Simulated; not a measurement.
# As (R-3m, 2 atoms in the cell) under uniaxial strain along c, part 2 of 3

Wanted: the shifts of the zone-centre modes of As (R-3m, 2 atoms in the cell) with strain.

DFT LDA, scalar-relativistic, plane waves, PAW; PAW set soft_1.

So far: The structure; Relaxation.

The database entry behind the starting cell differs from later determinations by our own check (old inner coordinate), so it need not match the best structure at ambient conditions.

**3. Tight relaxation**

Phonons need small forces and stress, so the relaxation is finished with tight tolerances on 15×15×15 k points.

input.yaml

```yaml
crystal:
  lattice:
    - [1.8799234706, 1.0853743218, 3.3291350658]
    - [-1.8799234706, 1.0853743218, 3.3291350658]
    - [0.0, -2.1707486436, 3.3291350658]
  atoms:
    - { symbol: As, position: [0.7694852619, 0.7694852619, 0.7694852619] }
    - { symbol: As, position: [0.2305147381, 0.2305147381, 0.2305147381] }
kpoints:
  mp_grid: { grid: [15, 15, 15] }
hamiltonian:
  xc: lda
  pseudopotentials: { kind: paw, paw: { folder: soft_1 }, xc_functional: pbe }
scf:
  occupations: { method: methfessel_paxton, width: 0.2 }
output:
  forces: true
  stress: true
  eigenvalues: true
  write_density: true
  write_potential: true
  elf: true
  volumetric_format: npy
relax:
  adjacent_minimum: "off"
  f_tol: 0.001
  max_steps: 60
  cell: { stress_tol: 0.01 }
```

Launch:

```
$ dft run input.yaml --threads 4 --pin off --max-ram 10240MiB --backend cpu --events-out ev --progress --plain --runs-dir out
```

Numbers of over 12 decimals in the logs are rounded to 6 here.

Log:

```text
[...]
Crystal: 2 atoms, lattice volume = 40.757 Å³
Basis set: ecut = 420 eV, 773 PW (Γ)
Bands: 19, of which v1, the nominal top of the filled ones, is band 15 counted from 1 (14 counted from 0)
Symmetry: 12 space group operations
[...]
k-points: 344 of 3375
[...]
k-point 343: bands = [... 11 lower, 0.2184, 8.0745, 8.7815, 10.3529, 11.0795, 11.2939, 12.9537, 19.0094]
--- Relaxed structure (3 steps of the walk, 3 accepted, 1 SCFs on fresh bases) ---
[...]
cell:  # Å, volume = 40.7465 Å³
    - [1.880160, 1.085511, 3.327437]
    - [-1.880160, 1.085511, 3.327437]
    - [0, -2.171022, 3.327437]
  atoms:
    - { symbol: As, position: [0.769437, 0.769437, 0.769437] }
    - { symbol: As, position: [0.230563, 0.230563, 0.230563] }
[key lines of the parts left out:]
SCF converged after 5 iterations
Free energy (F): -9547.350687 eV
Fermi energy:    10.722905 eV
P = ⅓ Tr σ = -0.0043 GPa (-0.043 kbar)
```

The job ended after 16 s (4 threads of Arm Neoverse V1, shared host; peak memory 0.52 GiB; 61 s of CPU time).

Little changed from the start: no atom moved by 0.005 Å and no cell edge by 0.1 %.

Numbers from this step:

```
pressure        : -0.004281 GPa
volume per atom : 20.37 Å³
```

Electrostatic potential energy in the ac plane of the conventional cell at fractional y = 0.000, with atoms of As within 0.2 Å of it. With pseudopotentials it is smooth inside the atoms' cores, unlike the true potential.

Ten even steps from '_' (-7 eV) to '@' (15 eV), each cell a mean:
```
@@@@@@%%%%%%######%%%%@@@@@@
%%%%%%%%####******##%%%%%%%%
++**######**++++**########**
____::++######**####**==..__
@@**__..**##%%%%%%##==__--%%
@@@@--__++%%%%%%%%##--__**@@
**--__::##%%%%@@%%%%++__..++
..::==##%%%%%%%%%%%%##**--..
##%%%%%%%%%%####%%%%%%%%%%%%
@@@@%%%%####******##%%%%@@@@
@@@@%%%%##**++++**##%%%%@@@@
@@@@%%%%##****++**##%%%%@@@@
@@@@%%%%##****++**##%%%%@@@@
@@@@%%%%##**++++**##%%%%@@@@
%%%%%%%%%%##########%%%%%%%%
****##%%%%%%%%%%%%%%%%%%##**
..__..++##%%%%%%%%%%##--..__
@@**....**%%%%%%%%##==__--%%
@@@@::__++##%%%%%%##--__++@@
++::__::**##########++____==
..::==**####******####**--..
####%%%%##**++++**####%%%%##
@@@@@@%%%%####**####%%%%@@@@
@@@@@@@@%%%%####%%%%%%@@@@@@
```
Columns run along a (3.8 Å; values clipped at the 3rd and 97th percentile), rows up along c (10.0 Å), edges of the conventional cell, whose origin can differ from the input's. Atoms in or near the plane, at fractional coordinates: As at (0.00, 0.77), As at (0.00, 0.23).

ELF in the ac plane of the conventional cell at fractional y = 0.000, with atoms of As within 0.2 Å of it. It is the smooth field of the valence electrons, not physical close to the nuclei.

Ten even steps from '_' (0.03) to '@' (0.72), each cell a mean:
```
______..::==++++==--::..____
::::::--==********++==::::::
++++++++****####******++++++
**########********########**
::--**%%##++==--==**%%%%++::
..::**%%##==::..--++%%%%==..
++##%%%%**--..__..==##@@%%**
@@@@@@**==::::::::::++##@@@@
##**==----==++++++--::--++##
......::==**######++--......
____..::++##%%%%%%**==..____
____..--**%%@@@@@@##==::____
____..--++%%@@@@%%##==::____
____..::++##%%%%##**==..____
----::::--++####**++--::::--
@@%%**==----====------++##%%
@@@@@@%%==::......--**%%@@@@
--==##%%**--..__::==##%%**--
..::**%%##++--::--**%%##==..
--++##%%##**++==++**%%%%**==
****######**********######**
========++**####****++======
......::--++****++==--......
______..::--======--..______
```
Columns run along a (3.8 Å), rows up along c (10.0 Å), edges of the conventional cell, whose origin can differ from the input's. Atoms in or near the plane, at fractional coordinates: As at (0.00, 0.77), As at (0.00, 0.23).

Valence density in the ac plane of the conventional cell at fractional y = 0.000, with atoms of As within 0.2 Å of it. It is the smooth field of the valence electrons, not physical close to the nuclei.

Ten steps, logarithmic in the rise over the least value, from '_' (0 e/Å³) to '@' (36 e/Å³), each cell a mean:
```
____________________________
____________......__________
....______..........______..
::::....................::::
%%**--....________....::++##
@@%%==::..__________..::**@@
**++::..____________..::--**
::......______________....::
____________________________
____________......__________
__________..........________
__________..........________
__________..........________
__________........__________
______________..____________
....______________________..
--::....______________..::--
%%**--....__________..::++##
@@%%==::..__________..::**@@
**++::....________....::--++
............................
__________........__________
______________..____________
____________________________
```
Columns run along a (3.8 Å), rows up along c (10.0 Å), edges of the conventional cell, whose origin can differ from the input's. Atoms in or near the plane, at fractional coordinates: As at (0.00, 0.77), As at (0.00, 0.23).

The largest force component left is 0.021 meV/Å and the pressure is -0.004 GPa, within the tolerances set. The cell now holds 20.37 Å³/atom.

**4. Zone-centre response at rest**

Phonons follow from the second derivative of the energy, found here by linear response.

The modes at rest are the reference of the series.

input.yaml, the sections that differ from step 3:

```yaml
crystal:
  lattice:
    - [1.880160098, 1.0855109387, 3.3274367041]
    - [-1.880160098, 1.0855109387, 3.3274367041]
    - [0.0, -2.1710218775, 3.3274367041]
  atoms:
    - { symbol: As, position: [0.7694367433, 0.7694367433, 0.7694367433] }
    - { symbol: As, position: [0.2305632567, 0.2305632567, 0.2305632567] }
output:
  eigenvalues: true
phonons:
  method: dfpt
# kpoints, hamiltonian, scf: as in step 3
# relax: removed
```

Log:

```text
[...]
Crystal: 2 atoms, lattice volume = 40.746 Å³
Basis set: ecut = 420 eV, 773 PW (Γ), exchange–correlation on 54×54×54 points (8 copies of the dense FFT grid, shifted against one another)
Bands: 19, of which v1, the nominal top of the filled ones, is band 15 counted from 1 (14 counted from 0)
Symmetry: 12 space group operations
k-points: 904 of 3375 (irreducible under 2 space group operations, time reversal used)
[...]
SCF iter   1: F=—  HF=-9547.385355 eV  |F-HF|=—  |Δ(HF+E_count)|=         —  Δρ=2.29e-2  dr2=1.48e-1  ethr=3.10e-3  ⟨swp⟩=5.0  Hψ=77811  notcnv=0
[...]
SCF iter  11: F=-9547.350688 eV  HF=-9547.350688 eV  |F-HF|=3.64e-12  |Δ(HF+E_count)|=  3.64e-12  S|Δr|=    0.00e0  Δρ=6.40e-8  dr2=2.47e-12  ethr=1.00e-12  ⟨swp⟩=5.0  Hψ=67128  notcnv=0
SCF 1 converged in 11 iterations: F = -9547.350688 eV  dr2 = 2.47e-12
[...]
DFPT response loops at Γ: preconditioner auto → Kerker (q_TF=auto, 2.593 Å⁻¹) (partly filled bands, converged f_vac=0.001); β = 1.00, the filter's whole step (`scf.mixing.beta` (0.50) is not read by the response loops under this deck's `scf.mixing.preconditioner`; to damp them name `kerker` or `kerker_dos`, under which they read `scf.mixing.beta`, and type it under 1.00, their step now; both keys bind the ground state too); Broyden in place of MSR1
SCF converged after 11 iterations
[...]
Free energy (F): -9547.350688 eV
[...]
Internal energy: -9547.352007 eV  (E = F + TS)
E sigma→0 (E₀):  -9547.351017 eV
Entropy (-TS):   0.001319 eV (0.660 meV/atom)
Fermi energy:    10.722905 eV
[...]
--- Band table (eV; the first three rows and the last of 904) ---
  k-point 0: bands = [... 11 lower, 5.1676, 8.3268, 8.6072, 8.6072, 12.8864, 13.8981, 13.8981, 17.2345]
  k-point 1: bands = [... 11 lower, 4.8921, 8.3502, 8.5779, 8.6721, 12.9355, 13.7497, 13.7923, 16.8817]
  k-point 2: bands = [... 11 lower, 4.1922, 8.3171, 8.5005, 8.8977, 12.9051, 13.3974, 13.4720, 16.4173]
  k-point 903: bands = [... 11 lower, 0.2184, 8.0745, 8.7815, 10.3529, 11.0795, 11.2938, 12.9537, 19.0094]
--- Phonons (Γ-DFPT): 2 representative perturbations + reference, on 904 of 3375 k-points (Σ response iterations 6) ---
  k mesh reduced under 2 symmetry operations, with k and −k counted as one. Each operation leaves every solved perturbation unchanged. A smaller set is not used because it would not reduce the number of displacements times k-points to solve
  ASR residual: 9.764e-6 → 0.000e0 eV/Å²; symmetrization residual: 9.337e-6 eV/Å²
  ASR residual per site (eV/Å²): 9.76e-6 9.76e-6
  Γ frequencies (cm⁻¹): 0.00 0.00 0.00 163.01 163.01 236.32
  non-analytic LO–TO correction: not included (Born effective charges unavailable; polar crystals: no LO–TO splitting at Γ)
```

The job ended after 60 s (4 threads; peak memory 2.2 GiB; 3.8 min of CPU time).

Reading the cycles: dr2 is the Hartree energy of the density residual (eV), the measure of convergence; HF is the Harris–Foulkes estimate of the energy, which meets the free energy F at convergence.

This step gave:

* sum-rule residual before enforcement: 9.76e-6 eV/Å²
* point group: -3m
* highest optical mode at the zone centre (no LO-TO term): 236.3 cm⁻¹
* lowest optical zone-centre mode: 163.0 cm⁻¹

Patterns of degenerate modes are one choice out of their space. Modes at Γ:

| mode | frequency (cm⁻¹) | symmetry |
| --- | --- | --- |
| 1 | 0.0 | acoustic |
| 2 | 0.0 | acoustic |
| 3 | 0.0 | acoustic |
| 4 | 163.0 | Eg |
| 5 | 163.0 | Eg |
| 6 | 236.3 | A1g |

Displacements in mode 5 (163.0 cm⁻¹), the largest set to 1:
```
As1  0.00  1.00  0.00
As2  0.00 -1.00  0.00
```

Displacements in mode 6 (236.3 cm⁻¹), the largest set to 1:
```
As1  0.00  0.00  1.00
As2  0.00  0.00 -1.00
```

Before it was imposed, the acoustic sum rule was missed by 9.8e-6 eV/Å². Small misses are needed for a sound result but don't prove that mesh and cutoff are converged. The lowest optical mode is real, 163 cm⁻¹.

**5. A member of the series: uniaxial strain of +4 % along c**

The cell takes a uniaxial strain of +4 % along c. The strained length and the angles are held, while the rest of the cell and the atoms relax.

input.yaml, the sections that differ from step 4:

```yaml
crystal:
  lattice:
    - [1.8715249054, 1.0805254079, 3.4605341722]
    - [-1.8715249054, 1.0805254079, 3.4605341722]
    - [0.0, -2.1610508159, 3.4605341722]
  atoms:
    - { symbol: As, position: [0.7708774074, 0.7708774074, 0.7708774074] }
    - { symbol: As, position: [0.2291225926, 0.2291225926, 0.2291225926] }
  conventional_axes: [[1, -1, 0], [0, 1, -1], [1, 1, 1]]
output:
  forces: true
  stress: true
  eigenvalues: true
relax:
  adjacent_minimum: "off"
  f_tol: 0.001
  max_steps: 60
  cell: { stress_tol: 0.01, fix: [c, angles] }
# kpoints, hamiltonian, scf: as in step 4
# phonons: removed
```

Log:

```text
[...]
k-point 903: bands = [... 11 lower, 0.5739, 4.0275, 6.0883, 6.2031, 11.9533, 15.6620, 16.9761, 17.6766]
--- Relaxed structure (5 steps of the walk, 4 accepted, 1 SCFs on fresh bases) ---
[...]
cell:  # Å, volume = 41.8538 Å³
    - [1.868532, 1.078798, 3.460534]
    - [-1.868532, 1.078798, 3.460534]
    - [0, -2.157595, 3.460534]
  atoms:
    - { symbol: As, position: [0.771338, 0.771338, 0.771338] }
    - { symbol: As, position: [0.228662, 0.228662, 0.228662] }
[key lines of the parts left out:]
SCF converged after 6 iterations
Free energy (F): -9547.340736 eV
Fermi energy:    10.376507 eV
P = ⅓ Tr σ = -0.5927 GPa (-5.927 kbar)
```

Elapsed: 60 s, on 4 threads; peak memory 0.86 GiB.

Relaxation path:

| step | energy less that of the first step (eV) | largest force component (eV/Å) | pressure (GPa) | volume (Å³) |
| --- | --- | --- | --- | --- |
| 1 | 0.0000 | 0.0908 | -1.10 | 41.99 |
| 2 | -0.0006 | 0.0214 | -0.58 | 41.89 |
| 3 | -0.0007 | 0.0030 | -0.55 | 41.83 |
| 4 | -0.0004 | 0.0368 | -0.99 | 42.02 |
| 5 | -0.0007 | 0.0001 | -0.59 | 41.85 |
| 6* | -0.0007 | 0.0001 | -0.59 | 41.85 |

Relaxation steps marked * repeat the geometry before them on a plane-wave basis chosen anew for their cell, so energy and pressure can jump there. Relaxation step 4 was tried and not accepted.

| conventional cell, symmetrised | before | after | change |
| --- | --- | --- | --- |
| a (Å) | 3.743 | 3.737 | -0.2 % |
| b (Å) | 3.743 | 3.737 | -0.2 % |
| c (Å) | 10.382 | 10.382 | -0.0 % |
| volume (Å³/atom) | 20.99 | 20.93 | -0.3 % |

The relaxed structure:

```
As
1.0
     1.86853    1.07880    3.46053
    -1.86853    1.07880    3.46053
     0.00000   -2.15760    3.46053
As
2
Direct
  0.77134 0.77134 0.77134
  0.22866 0.22866 0.22866
```

This step gave:

```yaml
pressure: -0.5927 GPa
volume_per_atom: 20.93 Å³
```

The largest force component left is 0.062 meV/Å.

**6. Modes of this member: uniaxial strain of +4 % along c**

The zone-centre modes follow for uniaxial strain of +4 % along c.

input.yaml, the sections that differ from step 5:

```yaml
crystal:
  lattice:
    - [1.8685323742, 1.0787976692, 3.4605341722]
    - [-1.8685323742, 1.0787976692, 3.4605341722]
    - [0.0, -2.1575953384, 3.4605341722]
  atoms:
    - { symbol: As, position: [0.771338066, 0.7713380659, 0.771338066] }
    - { symbol: As, position: [0.228661934, 0.2286619341, 0.228661934] }
output:
  eigenvalues: true
phonons:
  method: dfpt
# kpoints, hamiltonian, scf: as in step 5
# relax: removed
```

Log:

```text
[...]
Crystal: 2 atoms, lattice volume = 41.854 Å³
Basis set: ecut = 420 eV, 821 PW (Γ), exchange–correlation on 60×60×60 points (8 copies of the dense FFT grid, shifted against one another)
Bands: 19, of which v1, the nominal top of the filled ones, is band 15 counted from 1 (14 counted from 0)
Symmetry: 12 space group operations
k-points: 904 of 3375 (irreducible under 2 space group operations, time reversal used)
[...]
SCF iter   1: F=—  HF=-9547.380199 eV  |F-HF|=—  |Δ(HF+E_count)|=         —  Δρ=2.35e-2  dr2=1.62e-1  ethr=3.10e-3  ⟨swp⟩=5.0  Hψ=78271  notcnv=0
[...]
SCF iter  11: F=-9547.340737 eV  HF=-9547.340737 eV  |F-HF|=5.46e-12  |Δ(HF+E_count)|=  3.64e-12  S|Δr|=    0.00e0  Δρ=1.15e-7  dr2=9.26e-12  ethr=1.00e-12  ⟨swp⟩=5.0  Hψ=70191  notcnv=0
SCF 1 converged in 11 iterations: F = -9547.340737 eV  dr2 = 9.26e-12
[...]
SCF converged after 11 iterations
[...]
Free energy (F): -9547.340737 eV
[...]
Internal energy: -9547.341988 eV  (E = F + TS)
E sigma→0 (E₀):  -9547.341050 eV
Entropy (-TS):   0.001251 eV (0.625 meV/atom)
Fermi energy:    10.376507 eV
[...]
--- Band table (eV; the first three rows and the last of 904) ---
  k-point 0: bands = [... 11 lower, 4.5236, 7.6999, 8.3618, 8.3618, 12.2346, 13.3510, 13.3510, 17.1324]
  k-point 1: bands = [... 11 lower, 4.2997, 7.7450, 8.3201, 8.3218, 12.3497, 13.2005, 13.2797, 16.6784]
  k-point 2: bands = [... 11 lower, 3.7001, 7.7452, 8.2093, 8.3665, 12.4031, 12.9024, 13.0473, 16.1131]
  k-point 903: bands = [... 11 lower, 0.0242, 7.7975, 8.4966, 10.2140, 10.8785, 11.2024, 12.7425, 18.2957]
[...]
ASR residual: 2.612e-5 → 0.000e0 eV/Å²; symmetrization residual: 1.711e-6 eV/Å²
  ASR residual per site (eV/Å²): 2.61e-5 2.61e-5
  Γ frequencies (cm⁻¹): 0.00 0.00 0.00 177.66 177.66 240.59
[...]
```

It took 62 s on 4 threads; peak memory 2.2 GiB; 3.9 min of CPU time.

Numbers from this step:

```yaml
sum_rule_residual_before_enforcement: 2.61e-5 eV/Å²
highest_optical_mode_at_the_zone_centre_no_lo_to_term: 240.6 cm⁻¹
lowest_optical_zone_centre_mode: 177.7 cm⁻¹
```

Patterns of degenerate modes are one choice out of their space. Modes at Γ:

| mode | frequency (cm⁻¹) | symmetry |
| --- | --- | --- |
| 1 | 0.0 | acoustic |
| 2 | 0.0 | acoustic |
| 3 | 0.0 | acoustic |
| 4 | 177.7 | Eg |
| 5 | 177.7 | Eg |
| 6 | 240.6 | A1g |

The lowest optical mode is real, 178 cm⁻¹, and the highest lies at 240.6 cm⁻¹.

**7. A member of the series: uniaxial strain of -4 % along c**

The cell takes a uniaxial strain of -4 % along c. The strained length and the angles are held, while the rest of the cell and the atoms relax.

input.yaml, the sections that differ from step 6:

```yaml
crystal:
  lattice:
    - [1.8895060021, 1.0909067989, 3.194339236]
    - [-1.8895060021, 1.0909067989, 3.194339236]
    - [0.0, -2.1818135979, 3.1943392359]
  atoms:
    - { symbol: As, position: [0.7679700137, 0.7679700143, 0.7679700137] }
    - { symbol: As, position: [0.2320299863, 0.2320299857, 0.2320299863] }
  conventional_axes: [[1, -1, 0], [0, 1, -1], [1, 1, 1]]
output:
  forces: true
  stress: true
  eigenvalues: true
relax:
  adjacent_minimum: "off"
  f_tol: 0.001
  max_steps: 60
  cell: { stress_tol: 0.01, fix: [c, angles] }
# kpoints, hamiltonian, scf: as in step 6
# phonons: removed
```

Log:

```text
[...]
Crystal: 2 atoms, lattice volume = 39.506 Å³
Basis set: ecut = 420 eV, 773 PW (Γ)
Bands: 19, of which v1, the nominal top of the filled ones, is band 15 counted from 1 (14 counted from 0)
Symmetry: 4 space group operations
k-points: 904 of 3375
[...]
k-point 903: bands = [... 11 lower, 1.5489, 4.3565, 6.5311, 6.8048, 12.8543, 16.9585, 17.7649, 19.2756]
--- Relaxed structure (4 steps of the walk, 4 accepted, 1 SCFs on fresh bases) ---
[...]
cell:  # Å, volume = 39.6550 Å³
    - [1.893055, 1.092956, 3.194339]
    - [-1.893055, 1.092956, 3.194339]
    - [0, -2.185912, 3.194339]
  atoms:
    - { symbol: As, position: [0.767492, 0.767492, 0.767492] }
    - { symbol: As, position: [0.232508, 0.232508, 0.232508] }
[key lines of the parts left out:]
SCF converged after 6 iterations
Free energy (F): -9547.337212 eV
Fermi energy:    11.043874 eV
P = ⅓ Tr σ = 0.9201 GPa (9.201 kbar)
```

Wall time 45 s (4 threads); peak memory 0.83 GiB.

(Part 2 of 3 ends here.)

[Logs are printed without paths, hosts, clocks, repeated set-up lines and the standing remarks that a program may print on its own settings, such as how far it seeks lower states.]

[Hosts, paths, dates, database ids (printed as entryN), source tags and the programs' standing remarks are cut or masked in the printed files.]
